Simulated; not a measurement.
# Thickness series of a TaC/MoSe2/HfN junction, part 2 of 5

Wanted: T(E), the conductance and its decay constant for TaC/MoSe2/HfN. The lower electrode is TaC rock salt(111), the upper one HfN rock salt(111); the barrier is MoSe2 2H layers (two layers in the relaxed core). In the first transport cell, after relaxation, the nearest pair of electrode and barrier is C–Se at 3.30 Å, at a slant, too long for a bond, at the lower face and Hf–Se at 2.66 Å, along the normal, at the upper one. A gap without bonds adds to the barrier. All share a net of side 3.3 Å, which strains the lower electrode by +4.2 %, the upper one by +3.0 % and the barrier by +0.0 %, against typed lattice constants near PBE's. The first steps treat the bulk electrodes alone.

PBE+D3(BJ) DFT, plane waves, PAW files (the session's first sound run).

So far: The starting structure; Layer spacing of the electrode, electrode TaC rock salt(111).

## Step 3: The strained electrode, electrode HfN rock salt(111)

System of this step: HfN. It takes space group R-3m (No. 166, trigonal). The conventional cell has a = 3.300 Å, b = 3.300 Å, c = 7.680 Å, α = 90.00°, β = 90.00°, γ = 120.00°. Nearest to Hf lie 6 N at 2.30 Å. Nearest to N lie 6 Hf at 2.30 Å. Farther neighbours and most contacts between anions are not listed.

The electrode is held to the junction's net and relaxed along the normal; its spacing is used for the ideal lead layers.

input.yaml reads:

```yaml
crystal:
  lattice:
    - [3.3, 0.0, 0.0]
    - [-1.65, 2.8578838325, 0.0]
    - [0.0, 0.0, 7.6802019633]
  atoms:
    - { symbol: Hf, position: [0.0, 0.0, 0.0] }
    - { symbol: "N", position: [0.3333333333, 0.6666666667, 0.1666666667] }
    - { symbol: Hf, position: [0.6666666667, 0.3333333333, 0.3333333333] }
    - { symbol: "N", position: [0.0, 0.0, 0.5] }
    - { symbol: Hf, position: [0.3333333333, 0.6666666667, 0.6666666667] }
    - { symbol: "N", position: [0.6666666667, 0.3333333333, 0.8333333333] }
kpoints:
  mp_grid: { grid: [12, 12, 4] }
scf:
  occupations: { method: fermi_dirac, width: 0.1 }
  max_iter: 150
hamiltonian:
  xc: pbe
  dispersion: d3bj
relax:
  f_tol: 0.01
  max_steps: 40
  cell: { fix: [a, b, angles] }
```

Command:

```bash
$ dft run input.yaml --threads 4 --pin off --max-ram 12288MiB --backend cpu --events-out ev --progress --plain --runs-dir out
```

Numbers of over 12 decimals in the logs are rounded to 6 here.

What it wrote:

```text
[...]
Crystal: 6 atoms, lattice volume = 72.432 Å³
Basis set: ecut = 420 eV, 1429 PW (Γ), exchange–correlation on 48×48×108 points (8 copies of the dense FFT grid, shifted against one another)
Bands: 56, of which v1, the nominal top of the filled ones, is band 47 counted from 1 (46 counted from 0)
Symmetry: 36 space group operations
[...]
k-points: 69 of 576
[...]
SCF iter   1: F=—  HF=-48328.183463 eV  |F-HF|=—  |Δ(HF+E_count)|=         —  Δρ=6.03e-3  dr2=3.33e-2  ethr=1.77e-3  ⟨swp⟩=4.9  Hψ=11617  notcnv=0  defer=4
[...]
SCF iter   7: F=-48328.175406 eV  HF=-48328.175406 eV  |F-HF|=3.77e-8  |Δ(HF+E_count)|=   5.07e-8  Δρ=8.07e-6  dr2=5.53e-8  ethr=1.08e-10  ⟨swp⟩=6.0  Hψ=16434  notcnv=0
SCF 1 converged in 7 iterations: F = -48328.175406 eV  dr2 = 5.53e-8
[...]
relax step   1: F+E_penalty+E_count = -48328.17540590 eV  Δ(F+E_penalty+E_count) = +0.000e0 eV  max|allowed force component| = 6.650e-27 eV/Å  Δτ_max = 0.0000 Å  P = -11.581 GPa  Ω = 72.432 Å³  fix = [a, b, alpha, beta, gamma]  reactions: a -15.731, b -15.731 GPa  (7 SCF iters, dr2 threshold 1.00e-7 eV, accepted)
Crystal: 6 atoms, lattice volume = 71.188 Å³
Basis set: ecut = 420 eV, 1417 PW (Γ), exchange–correlation on 48×48×108 points (8 copies of the dense FFT grid, shifted against one another)
[...]
SCF iter   7: F=-48328.175934 eV  HF=-48328.175934 eV  |F-HF|=1.92e-8  |Δ(HF+E_count)|=   1.26e-7  Δρ=6.45e-6  dr2=1.87e-8  ethr=3.15e-10  ⟨swp⟩=4.5  Hψ=14058  notcnv=0
SCF 2 converged in 7 iterations: F = -48328.175934 eV  dr2 = 1.87e-8
relax step   2: F+E_penalty+E_count = -48328.17593370 eV  Δ(F+E_penalty+E_count) = -5.278e-4 eV  max|allowed force component| = 2.292e-27 eV/Å  Δτ_max = 0.0000 Å  P = -7.464 GPa  Ω = 71.188 Å³  energy of the carried Pulay correction = +3.542e-3 eV  fix = [a, b, alpha, beta, gamma]  (7 SCF iters, dr2 threshold 6.00e-7 eV, rejected (line search))
Crystal: 6 atoms, lattice volume = 71.882 Å³
[...]
SCF iter   9: F=-48328.182735 eV  HF=-48328.182735 eV  |F-HF|=0.00e0  |Δ(HF+E_count)|=  3.64e-11  Δρ=1.31e-7  dr2=8.76e-12  ethr=1.00e-12  ⟨swp⟩=4.6  Hψ=14220  notcnv=0
SCF 3 converged in 9 iterations: F = -48328.182735 eV  dr2 = 8.76e-12
relax step   3: F+E_penalty+E_count = -48328.18273512 eV  Δ(F+E_penalty+E_count) = -7.329e-3 eV  max|allowed force component| = 4.450e-29 eV/Å  Δτ_max = 0.0000 Å  P = -9.806 GPa  Ω = 71.882 Å³  energy of the carried Pulay correction = +1.558e-3 eV  fix = [a, b, alpha, beta, gamma]  reactions: a -14.678, b -14.678 GPa  (9 SCF iters, accepted)
[...]
relax step   4: F+E_penalty+E_count = -48328.18276833 eV  Δ(F+E_penalty+E_count) = -3.321e-5 eV  max|allowed force component| = 1.989e-27 eV/Å  Δτ_max = 0.0000 Å  P = -9.770 GPa  Ω = 71.871 Å³  energy of the carried Pulay correction = +1.589e-3 eV  fix = [a, b, alpha, beta, gamma]  reactions: a -14.656, b -14.656 GPa  (3 SCF iters, dr2 threshold 1.02e-8 eV, accepted)
[...]
relax step   5: F+E_penalty+E_count = -48328.18134656 eV  Δ(F+E_penalty+E_count) = +1.422e-3 eV  max|allowed force component| = 9.612e-29 eV/Å  Δτ_max = 0.0000 Å  P = -9.797 GPa  Ω = 71.871 Å³  fix = [a, b, alpha, beta, gamma]  reactions: a -14.669, b -14.669 GPa  stress off target by 5.31e-2 GPa on what of the cell is left free  SCF on the basis re-selected at this cell (its energy is not comparable with the rows above)  (6 SCF iters)
[...]
relax step   6: F+E_penalty+E_count = -48328.18137360 eV  Δ(F+E_penalty+E_count) = -2.704e-5 eV  max|allowed force component| = 5.080e-28 eV/Å  Δτ_max = 0.0000 Å  P = -9.768 GPa  Ω = 71.862 Å³  energy of the carried Pulay correction = +2.556e-5 eV  fix = [a, b, alpha, beta, gamma]  reactions: a -14.652, b -14.652 GPa  (3 SCF iters, dr2 threshold 7.06e-9 eV, accepted)
[...]
SCF iter   5: F=-48328.181328 eV  HF=-48328.181328 eV  |F-HF|=7.28e-12  |Δ(HF+E_count)|=  2.91e-11  Δρ=2.20e-7  dr2=1.04e-11  ethr=1.00e-12  ⟨swp⟩=5.7  Hψ=15965  notcnv=0
SCF 7 converged in 5 iterations: F = -48328.181328 eV  dr2 = 1.04e-11
relax step   7: F+E_penalty+E_count = -48328.18132835 eV  Δ(F+E_penalty+E_count) = +4.526e-5 eV  max|allowed force component| = 9.735e-29 eV/Å  Δτ_max = 0.0000 Å  P = -9.768 GPa  Ω = 71.862 Å³  fix = [a, b, alpha, beta, gamma]  reactions: a -14.652, b -14.652 GPa  stress off target by 8.55e-4 GPa on what of the cell is left free  SCF on the basis re-selected at this cell (its energy is not comparable with the rows above)  (5 SCF iters)
[...]
SCF converged after 5 iterations
Free energy (F): -48328.181328 eV
[...]
Internal energy: -48328.122598 eV  (E = F + TS)
E sigma→0 (E₀):  -48328.151963 eV
Entropy (-TS):   -0.058730 eV (-9.788 meV/atom)
Fermi energy:    22.957535 eV
[...]
--- Stress (GPa, compression-positive) ---
      -14.652011       0.000000       0.000000
        0.000000     -14.652011      -0.000000
        0.000000      -0.000000      -0.000855
  P = ⅓ Tr σ = -9.7683 GPa (-97.683 kbar)
--- Relaxed structure (5 steps of the walk, 4 accepted, 2 SCFs on fresh bases) ---
[...]
cell:  # Å, volume = 71.8624 Å³
    - [3.300000, 0, 0]
    - [-1.650000, 2.857884, 0]
    - [0, 0, 7.619794]
  atoms:
    - { symbol: Hf, position: [0, 0, 0] }
    - { symbol: N, position: [0.333333, 0.666667, 0.166667] }
    - { symbol: Hf, position: [0.666667, 0.333333, 0.333333] }
    - { symbol: N, position: [0, 0, 0.5] }
    - { symbol: Hf, position: [0.333333, 0.666667, 0.666667] }
    - { symbol: N, position: [0.666667, 0.333333, 0.833333] }
```

Wall time 24 s (4 threads of Arm Neoverse V1, shared host); peak memory 0.56 GiB; 93 s of CPU time.

This run has no spin polarisation although its electron count is odd.

The steps of the relaxation:

```csv
step,energy less that of the first step (eV),largest force component (eV/Å),pressure (GPa),volume (Å³)
1,0.0000,0.0000,-11.58,72.43
2,-0.0005,0.0000,-7.46,71.19
3,-0.0073,0.0000,-9.81,71.88
4,-0.0074,0.0000,-9.77,71.87
5*,-0.0059,0.0000,-9.80,71.87
6,-0.0060,0.0000,-9.77,71.86
7*,-0.0059,0.0000,-9.77,71.86
```

Relaxation steps marked * repeat the geometry before them on a plane-wave basis chosen anew for their cell, so energy and pressure can jump there. Relaxation step 2 was tried and not accepted.

The run keeps the 36 symmetry operations that it works with, so distortions that break them were not tested.

```csv
"conventional cell, symmetrised",before,after,change
a (Å),3.300,3.300,+0.0 %
b (Å),3.300,3.300,+0.0 %
c (Å),7.680,7.620,-0.8 %
volume (Å³/atom),12.07,11.98,-0.8 %
```

Final coordinates:

```xyz
6
Lattice="3.3000 0.0000 0.0000 -1.6500 2.8579 0.0000 0.0000 0.0000 7.6198" Properties=species:S:1:pos:R:3 pbc="T T T"
Hf    0.0000    0.0000    0.0000
N     0.0000    1.9053    1.2700
Hf    1.6500    0.9526    2.5399
N     0.0000    0.0000    3.8099
Hf    0.0000    1.9053    5.0799
N     1.6500    0.9526    6.3498
```

This step gave:

```yaml
free_energy: -48328.1813 eV
fermi_energy: 22.96 eV
pressure: -9.768 GPa
```

## Step 4: Relaxing the interfaces

System of this step: TaC/MoSe2/HfN. The cell holds 14 atoms: 2 Ta, 2 C, 4 Se, 2 Mo, 2 Hf and 2 N. Its edges and angles: a = 3.300 Å, b = 3.300 Å, c = 39.247 Å, α = 90.0°, β = 90.0°, γ = 120.0°. Vacuum lies along c.

Tunnelling depends exponentially on distance, so the interfaces are relaxed first. A short slab in vacuum serves: only the barrier and the layers next to it are taken over, and later cells can add or drop layers in the barrier's middle. The dipole correction removes the field that unlike faces would set up across the vacuum. Dispersion is added because the sheets are held by van der Waals forces.

input.yaml reads:

```yaml
crystal:
  lattice:
    - [3.3, 0.0, 0.0]
    - [-1.65, 2.8578838325, 0.0]
    - [0.0, 0.0, 39.2465898039]
  atoms:
    - { symbol: Ta, position: [0.33333333, 0.66666667, 0.2038393664] }
    - { symbol: C, position: [0.66666667, 0.33333333, 0.2358293121] }
    - { symbol: Ta, position: [0.0, 0.0, 0.2678192577] }
    - { symbol: C, position: [0.33333333, 0.66666667, 0.2998092033] }
    - { symbol: Se, position: [0.66666667, 0.33333333, 0.3737009737] }
    - { symbol: Mo, position: [0.33333333, 0.66666667, 0.4162524414] }
    - { symbol: Se, position: [0.66666667, 0.33333333, 0.4588039091] }
    - { symbol: Se, position: [0.33333333, 0.66666667, 0.5393204589] }
    - { symbol: Mo, position: [0.66666667, 0.33333333, 0.5818719266] }
    - { symbol: Se, position: [0.33333333, 0.66666667, 0.6244233944] }
    - { symbol: Hf, position: [0.33333333, 0.66666667, 0.6983151647] }
    - { symbol: "N", position: [0.66666667, 0.33333333, 0.730930321] }
    - { symbol: Hf, position: [0.0, 0.0, 0.7635454773] }
    - { symbol: "N", position: [0.33333333, 0.66666667, 0.7961606336] }
kpoints:
  mp_grid: { grid: [8, 8, 1] }
scf:
  occupations: { method: fermi_dirac, width: 0.1 }
  max_iter: 150
hamiltonian:
  xc: pbe
  dispersion: d3bj
efield:
  axis: 3
  dipole_correction: true
relax:
  f_tol: 0.04
  max_steps: 60
output:
  forces: true
```

What it wrote:

```text
[...]
Crystal: 14 atoms, lattice volume = 370.135 Å³
Basis set: ecut = 420 eV, 7379 PW (Γ), exchange–correlation on 48×48×540 points (8 copies of the dense FFT grid, shifted against one another)
Bands: 113, of which v1, the nominal top of the filled ones, is band 94 counted from 1 (93 counted from 0)
Symmetry: 6 space group operations
[...]
k-points: 10 of 64 (time reversal used)
[...]
SCF iter   1: F=—  HF=-84373.703670 eV  |F-HF|=—  |Δ(HF+E_count)|=         —  Δρ=1.31e-2  dr2=2.86e1  ethr=1.77e-3  p=-0.121 e·Å  D=-5.92e-2 V/Å  ΔV_dip=2.32 eV  dr2_dipole=4.28e1  V_vac-E_F(+/−)=7.87/5.55 eV  ⟨swp⟩=7.3  Hψ=4801  notcnv=0  defer=3
efield: sawtooth ramp at fractional position 0.9500 (placed from the atoms, in the widest stretch of the axis that holds none; the zero of the levels goes with the place), width 0.1000; the density the first Hamiltonian is built on has a dipole p = -0.121 e·Å; the dipole correction subtracts the counter field D = -5.92e-2 V/Å, which shifts the + side's vacuum level by +2.32 eV against the − side's; the planar-averaged density in the ramp window peaks in size at 1.6e-4 e/Å³
[...]
SCF iter   2: F=—  HF=-84373.531057 eV  |F-HF|=—  |Δ(HF+E_count)|=   1.73e-1  Δρ=6.46e-3  dr2=8.29e-1  ethr=1.77e-3  p=-0.158 e·Å  D=-7.75e-2 V/Å  ΔV_dip=3.04 eV  dr2_dipole=5.46e-1  V_vac-E_F(+/−)=7.82/4.78 eV  ⟨swp⟩=2.0  Hψ=1450  notcnv=0  defer=17
[...]
SCF iter   9: F=-84373.491710 eV  HF=-84373.491713 eV  |F-HF|=3.71e-6  |Δ(HF+E_count)|=   1.18e-5  Δρ=3.22e-5  dr2=1.12e-5  ethr=2.13e-8  p=-0.164 e·Å  D=-8.03e-2 V/Å  ΔV_dip=3.15 eV  dr2_dipole=9.32e-7  V_vac-E_F(+/−)=7.86/4.70 eV  ⟨swp⟩=5.1  Hψ=3877  notcnv=0
WARN: efield: at this solve's end the planar-averaged density reaches 1.90e-5 e/Å³ inside the ramp window [0.9245, 0.0755] (bound 1e-5 e/Å³), and -1.24e-5 e/Å³ on another of its planes; by the running means of the window's planes the mean density over a ramp is at most 1.32e-5 e/Å³, which is held to the bound (the quickstart, § The vacuum guard, A window that rings); the window's nearer edge stands 5.04 Å from this s [...]
SCF 1 converged in 9 iterations: F = -84373.491710 eV  dr2 = 1.12e-5
[...]
relax step   1: F+E_penalty+E_count = -84373.49170970 eV  Δ(F+E_penalty+E_count) = +0.000e0 eV  max|allowed force component| = 6.002e0 eV/Å  Δτ_max = 0.0000 Å  (9 SCF iters, dr2 threshold 4.00e-5 eV, accepted)
[...]
SCF iter   1: F=—  HF=-84376.113351 eV  |F-HF|=—  |Δ(HF+E_count)|=         —  Δρ=2.01e-2  dr2=4.76e0  ethr=2.52e-3  p=-0.164 e·Å  D=-8.03e-2 V/Å  ΔV_dip=3.15 eV  dr2_dipole=9.04e-1  V_vac-E_F(+/−)=7.81/4.65 eV  ⟨swp⟩=1.1  Hψ=4538  notcnv=0  defer=4
efield: sawtooth ramp at fractional position 0.9500 (handed on by an earlier solve), width 0.1000; the density the first Hamiltonian is built on has a dipole p = -0.164 e·Å; the dipole correction subtracts the counter field D = -8.03e-2 V/Å, which shifts the + side's vacuum level by +3.15 eV against the − side's; the planar-averaged density in the ramp window peaks in size at 1.5e-5 e/Å³
[...]
SCF iter   2: F=—  HF=-84375.864870 eV  |F-HF|=—  |Δ(HF+E_count)|=   2.48e-1  Δρ=1.32e-2  dr2=7.83e-1  ethr=2.52e-3  p=-0.066 e·Å  D=-3.21e-2 V/Å  ΔV_dip=1.26 eV  dr2_dipole=1.72e-1  V_vac-E_F(+/−)=5.95/4.70 eV  ⟨swp⟩=3.7  Hψ=2109  notcnv=0  defer=4
[...]
SCF iter   9: F=-84375.692131 eV  HF=-84375.692183 eV  |F-HF|=5.27e-5  |Δ(HF+E_count)|=   1.30e-5  Δρ=4.08e-5  dr2=3.49e-5  ethr=5.32e-8  p=-0.110 e·Å  D=-5.38e-2 V/Å  ΔV_dip=2.11 eV  dr2_dipole=2.24e-5  V_vac-E_F(+/−)=6.86/4.75 eV  ⟨swp⟩=3.9  Hψ=4203  notcnv=0
[...]
SCF 2 converged in 9 iterations: F = -84375.692131 eV  dr2 = 3.49e-5
[...]
relax step   2: F+E_penalty+E_count = -84375.69213077 eV  Δ(F+E_penalty+E_count) = -2.200e0 eV  max|allowed force component| = 2.058e0 eV/Å  Δτ_max = 0.1928 Å  (9 SCF iters, dr2 threshold 1.00e-4 eV, accepted)
[...]
SCF iter   9: F=-84376.436146 eV  HF=-84376.436162 eV  |F-HF|=1.54e-5  |Δ(HF+E_count)|=   8.14e-6  Δρ=2.41e-5  dr2=1.35e-5  ethr=5.32e-8  p=-0.015 e·Å  D=-7.21e-3 V/Å  ΔV_dip=0.28 eV  dr2_dipole=4.49e-6  V_vac-E_F(+/−)=4.90/4.62 eV  ⟨swp⟩=4.0  Hψ=4175  notcnv=0
SCF 3 converged in 9 iterations: F = -84376.436146 eV  dr2 = 1.35e-5
relax step   3: F+E_penalty+E_count = -84376.43614642 eV  Δ(F+E_penalty+E_count) = -7.440e-1 eV  max|allowed force component| = 5.571e-1 eV/Å  Δτ_max = 0.1946 Å  (9 SCF iters, dr2 threshold 1.00e-4 eV, accepted)
[...]
relax step   4: F+E_penalty+E_count = -84376.48303756 eV  Δ(F+E_penalty+E_count) = -4.689e-2 eV  max|allowed force component| = 6.135e-1 eV/Å  Δτ_max = 0.1908 Å  (8 SCF iters, dr2 threshold 2.27e-5 eV, accepted)
[...]
relax step   5: F+E_penalty+E_count = -84376.54027222 eV  Δ(F+E_penalty+E_count) = -5.723e-2 eV  max|allowed force component| = 2.435e-1 eV/Å  Δτ_max = 0.1913 Å  (8 SCF iters, dr2 threshold 2.76e-5 eV, accepted)
[...]
relax step   6: F+E_penalty+E_count = -84376.56357103 eV  Δ(F+E_penalty+E_count) = -2.330e-2 eV  max|allowed force component| = 1.473e-1 eV/Å  Δτ_max = 0.1949 Å  (9 SCF iters, dr2 threshold 9.34e-6 eV, accepted)
[...]
relax step   7: F+E_penalty+E_count = -84376.56273339 eV  Δ(F+E_penalty+E_count) = +8.376e-4 eV  max|allowed force component| = 1.253e-1 eV/Å  Δτ_max = 0.0817 Å  (8 SCF iters, dr2 threshold 3.42e-6 eV, rejected (line search))
SCF iter   1: F=—  HF=-84376.580864 eV  |F-HF|=—  |Δ(HF+E_count)|=         —  Δρ=3.87e-3  dr2=1.57e-1  ethr=1.46e-3  p=-0.020 e·Å  D=-9.76e-3 V/Å  ΔV_dip=0.38 eV  dr2_dipole=1.06e-1  V_vac-E_F(+/−)=5.00/4.62 eV  ⟨swp⟩=4.0  Hψ=2013  notcnv=0  defer=17
[...]
SCF iter   9: F=-84376.569465 eV  HF=-84376.569465 eV  |F-HF|=2.84e-8  |Δ(HF+E_count)|=   6.30e-8  Δρ=2.14e-6  dr2=2.14e-8  ethr=5.32e-11  p=-0.019 e·Å  D=-9.36e-3 V/Å  ΔV_dip=0.37 eV  dr2_dipole=3.13e-13  V_vac-E_F(+/−)=4.97/4.60 eV  ⟨swp⟩=5.0  Hψ=4242  notcnv=0
SCF 8 converged in 9 iterations: F = -84376.569465 eV  dr2 = 2.14e-8
relax step   8: F+E_penalty+E_count = -84376.56946528 eV  Δ(F+E_penalty+E_count) = -5.894e-3 eV  max|allowed force component| = 2.198e-2 eV/Å  Δτ_max = 0.0375 Å  (9 SCF iters, accepted)
SCF converged after 9 iterations
Free energy (F): -84376.569465 eV
[...]
Internal energy: -84376.397838 eV  (E = F + TS)
E sigma→0 (E₀):  -84376.483651 eV
Entropy (-TS):   -0.171628 eV (-12.259 meV/atom)
Fermi energy:    7.394173 eV
Dipole field:    D = -0.009358 V/Å  (p = -0.019142 e·Å, saw-weighted, corrected)
Work function:   Φ+ = 4.9721 eV   Φ− = 4.6048 eV
Levels:          The Fermi level and band energies are counted from a zero that moves with the ramp; work functions are not
[...]
--- Forces (eV/Å), atoms counted from 1 ---
  atom   1  Ta    -0.00000000     0.00000000     0.00328056
  atom   2  C      0.00000000    -0.00000000     0.00215034
  atom   3  Ta     0.00000000     0.00000000    -0.01489290
  atom   4  C      0.00000000     0.00000000     0.00248355
  atom   5  Se     0.00000000     0.00000000     0.01574697
  atom   6  Mo    -0.00000000    -0.00000000    -0.02197739
  atom   7  Se     0.00000000     0.00000000     0.01911235
  atom   8  Se     0.00000000    -0.00000000     0.00687304
  atom   9  Mo     0.00000000    -0.00000000     0.00214815
  atom  10  Se     0.00000000    -0.00000000    -0.00123056
  atom  11  Hf     0.00000000     0.00000000    -0.00904517
  atom  12  N      0.00000000    -0.00000000     0.00222428
  atom  13  Hf     0.00000000     0.00000000    -0.00310710
  atom  14  N      0.00000000    -0.00000000    -0.00375416
  max |Σ_I F_I| component: 1.20e-5 eV/Å
--- Relaxed structure (8 steps of the walk, 7 accepted, 0 SCFs on fresh bases) ---
  F+E_penalty+E_count = -84376.56946528 eV   max|allowed force component| = 2.198e-2 eV/Å
  atoms:
    - { symbol: Ta, position: [0.333333, 0.666667, 0.221298] }
    - { symbol: C, position: [0.666667, 0.333333, 0.244836] }
    - { symbol: Ta, position: [-3.965082232281176e-17, -1.5860329011841768e-17, 0.285318] }
    - { symbol: C, position: [0.333333, 0.666667, 0.306667] }
    - { symbol: Se, position: [0.666667, 0.333333, 0.375432] }
    - { symbol: Mo, position: [0.333333, 0.666667, 0.418072] }
    - { symbol: Se, position: [0.666667, 0.333333, 0.460365] }
    - { symbol: Se, position: [0.333333, 0.666667, 0.536377] }
    - { symbol: Mo, position: [0.666667, 0.333333, 0.578907] }
    - { symbol: Se, position: [0.333333, 0.666667, 0.621879] }
    - { symbol: Hf, position: [0.333333, 0.666667, 0.689621] }
    - { symbol: N, position: [0.666667, 0.333333, 0.715966] }
    - { symbol: Hf, position: [-3.9650822322812394e-17, -1.5860329011843016e-17, 0.758713] }
    - { symbol: N, position: [0.333333, 0.666667, 0.777170] }
```

The job ended after 90 s (4 threads; peak memory 1.3 GiB; 5.9 min of CPU time).

The steps of the relaxation:

```csv
step,energy less that of the first step (eV),largest force component (eV/Å)
1,0.0000,6.0015
2,-2.2004,2.0582
3,-2.9444,0.5571
4,-2.9913,0.6135
5,-3.0486,0.2435
6,-3.0719,0.1473
7,-3.0710,0.1253
8,-3.0778,0.0220
```

Relaxation step 7 was tried and not accepted.

Forces are held to the 6 operations that the run works with; a distortion that breaks them can't arise in this run.

The atoms that moved most (Å):

```csv
atom,dx,dy,dz,length
N14,0.000,0.000,-0.745,0.745
Ta3,0.000,0.000,0.687,0.687
Ta1,0.000,0.000,0.685,0.685
N12,0.000,0.000,-0.587,0.587
C2,0.000,0.000,0.353,0.353
Hf11,0.000,0.000,-0.341,0.341
C4,0.000,0.000,0.269,0.269
Hf13,0.000,0.000,-0.190,0.190
```

Final coordinates:

```cif
data_structure
_symmetry_space_group_name_H-M 'P 1'
_symmetry_Int_Tables_number 1
_cell_length_a 3.3000
_cell_length_b 3.3000
_cell_length_c 39.2466
_cell_angle_alpha 90.000
_cell_angle_beta 90.000
_cell_angle_gamma 120.000
_cell_volume 370.14
loop_
_atom_site_label
_atom_site_type_symbol
_atom_site_fract_x
_atom_site_fract_y
_atom_site_fract_z
_atom_site_occupancy
Ta1 Ta 0.33333 0.66667 0.22130 1
C2 C 0.66667 0.33333 0.24484 1
Ta3 Ta 0.00000 0.00000 0.28532 1
C4 C 0.33333 0.66667 0.30667 1
Se5 Se 0.66667 0.33333 0.37543 1
Mo6 Mo 0.33333 0.66667 0.41807 1
Se7 Se 0.66667 0.33333 0.46036 1
Se8 Se 0.33333 0.66667 0.53638 1
Mo9 Mo 0.66667 0.33333 0.57891 1
Se10 Se 0.33333 0.66667 0.62188 1
Hf11 Hf 0.33333 0.66667 0.68962 1
N12 N 0.66667 0.33333 0.71597 1
Hf13 Hf 0.00000 0.00000 0.75871 1
N14 N 0.33333 0.66667 0.77717 1
```

Numbers from this step:

* free energy: -84376.5695 eV
* Fermi energy: 7.394 eV

The largest force component on a free atom ends at 0.022 eV/Å. At one or more of this run's solves the program warned of density in the dipole ramp over its bound, where dipole, forces and levels can be off.

[end of part 2 of 5]

[Logs are printed without paths, hosts, clocks, repeated set-up lines and the standing remarks that a program may print on its own settings, such as how far it seeks lower states.]

[Hosts, paths, dates, database ids (printed as entryN), source tags and the programs' standing remarks are cut or masked in the printed files.]
